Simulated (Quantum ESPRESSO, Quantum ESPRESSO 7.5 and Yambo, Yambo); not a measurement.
## MoS2 (2H monolayer): bands and cutoff in G0W0 with Yambo

What does each rung of G0W0 on MoS2 (2H monolayer) buy?

Method: PBE and many-body steps on it, plane waves, in Quantum ESPRESSO 7.5 and Yambo 5.3.0.

Report form: the programs' logs are mostly left out.

## Step 1: The structure

The cell holds 3 atoms: 1 Mo and 2 S. Cell: a = 3.185 Å, b = 3.185 Å, c = 16.000 Å, α = 90.0°, β = 90.0°, γ = 120.0°. Vacuum lies along c.

The structure was relaxed with PBE. The runs that relaxed it are not among those shown.

## Step 2: Empty states on the mesh, 9×9×1 mesh, 199 bands

This step: Quantum ESPRESSO 7.5; DFT, PBE, plane waves, norm-conserving pseudopotentials.

The sums over transitions need many empty states on a uniform mesh; this step solves for them.

Contents of pw.in:

```
&control
  calculation = 'nscf'
  prefix = 'x'
  outdir = 'o'
  pseudo_dir = 'pseudo'
/
&system
  ibrav = 0
  nat = 3
  ntyp = 2
  ecutwfc = 72.0
  nbnd = 199
  force_symmorphic = .true.
/
&electrons
  conv_thr = 1e-9
  electron_maxstep = 80
  diago_full_acc = .true.
  diago_thr_init = 5e-6
/
ATOMIC_SPECIES
  Mo 95.95 Mo.upf
  S 32.06 S.upf
CELL_PARAMETERS angstrom
  3.1851812601 -0.0000000000 0.0000000000
  -1.5925906300 2.7584478869 0.0000000000
  0.0000000000 0.0000000000 16.0000000000
ATOMIC_POSITIONS crystal
  Mo 0.3333333333 0.6666666667 0.5000000000
  S 0.6666666667 0.3333333333 0.5976880399
  S 0.6666666667 0.3333333333 0.4023119601
K_POINTS automatic
  9 9 1 0 0 0
```

Command:

```
$ OMP_NUM_THREADS=1 mpirun -n 4 pw.x -nk 4 -in pw.in > pw.out
```

Elapsed: 55 s, on 4 MPI ranks of Arm Neoverse V2, shared host; peak memory 0.91 GiB.

This step gave:

| Item | Value |
| --- | --- |
| gap | 1.657 eV |
| k of the valence top | 0, 0, 0 |
| k of the conduction bottom | 0.3333, 0.3333, 0 |
| least direct gap | 1.676 eV |
| k points computed | 12 |
| lowest point of the top converged band, above the valence top | 66.8625 eV |

On this mesh the gap is 1.657 eV.

The density comes from a self-consistent run that is not shown.

## Step 3: Conversion and set-up

This step: Yambo 5.3.0; conversion and set-up on PBE, plane waves, norm-conserving pseudopotentials.

The states are converted to the many-body program's format and the q mesh is built.

Command:

```
$ (cd o/x.save; p2y > p2y.log; mv SAVE ../..); yambo > setup.log
```

## Step 4: 51 bands, 95.2 eV

G0W0 replaces the xc potential by the self-energy, built once from these orbitals. Only a window of levels is corrected, while the sums run over the empty bands that the input names.

This step: G0W0 on PBE, plane waves, norm-conserving pseudopotentials.

Contents of gw1.in:

```
HF_and_locXC
gw0
dyson
ppa
em1d
rim_cut
rim_w
RandQpts= 3000000
RandGvec= 100 RL
CUTGeo= "slab z"
RandGvecW= 9 RL
EXXRLvcs= 72 Ry
VXCRLvcs= 288 Ry
Chimod= "HARTREE"
% BndsRnXp
 1 | 51 |
%
NGsBlkXp= 7 Ry
% LongDrXp
 1 | 1 | 0 |
%
% GbndRnge
 1 | 51 |
%
DysSolver= "n"
ExtendOut
PPAPntXp= 27.21138 eV
% QPkrange
 1 | 1 | 12 | 15 |
 12 | 12 | 12 | 15 |
%
```

Command:

```
$ OMP_NUM_THREADS=1 mpirun -n 4 yambo -F gw1.in -J gw1 -C gw1 > gw1.log
```

This step gave:

| Quantity | Value |
| --- | --- |
| G0W0 gap on the points computed | 2.619 eV |
| starting gap on the mesh | 1.657 eV |
| k of the valence top | 0.3333, 0.3333, 0 |
| k of the conduction bottom | 0.3333, 0.3333, 0 |
| least direct G0W0 gap on the computed points | 2.619 eV |
| Z at the valence top | 0.7513 |
| Z at the conduction bottom | 0.7479 |

The gap on the mesh goes from 1.66 eV to 2.62 eV, a correction of +0.96 eV.

## Step 5: 99 bands, 129.3 eV

gw2.in, as its differences from gw1.in of step 4:

```diff
@@ -15,5 +15,5 @@
 % BndsRnXp
- 1 | 51 |
+ 1 | 99 |
 %
-NGsBlkXp= 7 Ry
+NGsBlkXp= 9.5 Ry
 % LongDrXp
@@ -22,3 +22,3 @@
 % GbndRnge
- 1 | 51 |
+ 1 | 99 |
 %
```

Command:

```
$ OMP_NUM_THREADS=1 mpirun -n 4 yambo -F gw2.in -J gw2 -C gw2 > gw2.log
```

Numbers from this step:

| Property | Result |
| --- | --- |
| G0W0 gap on the points computed | 2.621 eV |
| starting gap on the mesh | 1.657 eV |
| k of the valence top | 0.3333, 0.3333, 0 |
| k of the conduction bottom | 0.3333, 0.3333, 0 |
| least direct G0W0 gap on the computed points | 2.621 eV |
| Z at the valence top | 0.7515 |
| Z at the conduction bottom | 0.7476 |

Against G0W0 in Yambo (9×9×1 mesh, 51 bands, screening to 95.2 eV, Godby-Needs plasmon pole), the gap moves by +0.002 eV.

## Step 6: 199 bands, 163.3 eV

gw3.in, as its differences from gw2.in of step 5:

```diff
@@ -15,5 +15,5 @@
 % BndsRnXp
- 1 | 99 |
+ 1 | 199 |
 %
-NGsBlkXp= 9.5 Ry
+NGsBlkXp= 12 Ry
 % LongDrXp
@@ -22,3 +22,3 @@
 % GbndRnge
- 1 | 99 |
+ 1 | 199 |
 %
```

Command:

```
$ OMP_NUM_THREADS=1 mpirun -n 4 yambo -F gw3.in -J gw3 -C gw3 > gw3.log
```

Numbers from this step:

- G0W0 gap on the points computed: 2.587 eV
- starting gap on the mesh: 1.657 eV
- k of the valence top: 0.3333, 0.3333, 0
- k of the conduction bottom: 0.3333, 0.3333, 0
- least direct G0W0 gap on the computed points: 2.587 eV

Against G0W0 in Yambo (9×9×1 mesh, 99 bands, screening to 129.3 eV, Godby-Needs plasmon pole), the gap moves by −0.034 eV.

## Step 7: Side by side

```
                run   mesh  bands  screening cutoff (eV)  DFT gap (eV)  gap on the mesh (eV)  direct (eV)
  51 bands, 95.2 eV  9×9×1     51                   95.2         1.657                 2.619        2.619
 99 bands, 129.3 eV  9×9×1     99                  129.3         1.657                 2.621        2.621
199 bands, 163.3 eV  9×9×1    199                  163.3         1.657                 2.587        2.587
```

## Step 8: Summary of results

```yaml
51_bands_95p2_ev: 2.619 eV
99_bands_129p3_ev: 2.621 eV
199_bands_163p3_ev: 2.587 eV
known_limits: not at the basis limit; no spin-orbit coupling
```

In words: From the first rung to the last the gap moves by −0.03 eV. The gap turns back along the series, so no limit is drawn from it. In the G0W0 runs levels were corrected at 2 k points alone, so a gap called «on the mesh» is the least over those, and an edge elsewhere would be missed. The many-body steps are scalar-relativistic: spin-orbit coupling is not in them.

[Paths, hosts, dates, memory and timing lines, banners, echoed tables and standing remarks are left out of the program output.]

[Logs are printed without paths, hosts, clocks, repeated set-up lines and the standing remarks that a program may print on its own settings, such as how far it seeks lower states.]

[Runs of the session that timed out or met a known fault of the program may be left out.]

[Hosts, paths, dates, database ids (printed as entryN), source tags and the programs' standing remarks are cut or masked in the printed files.]
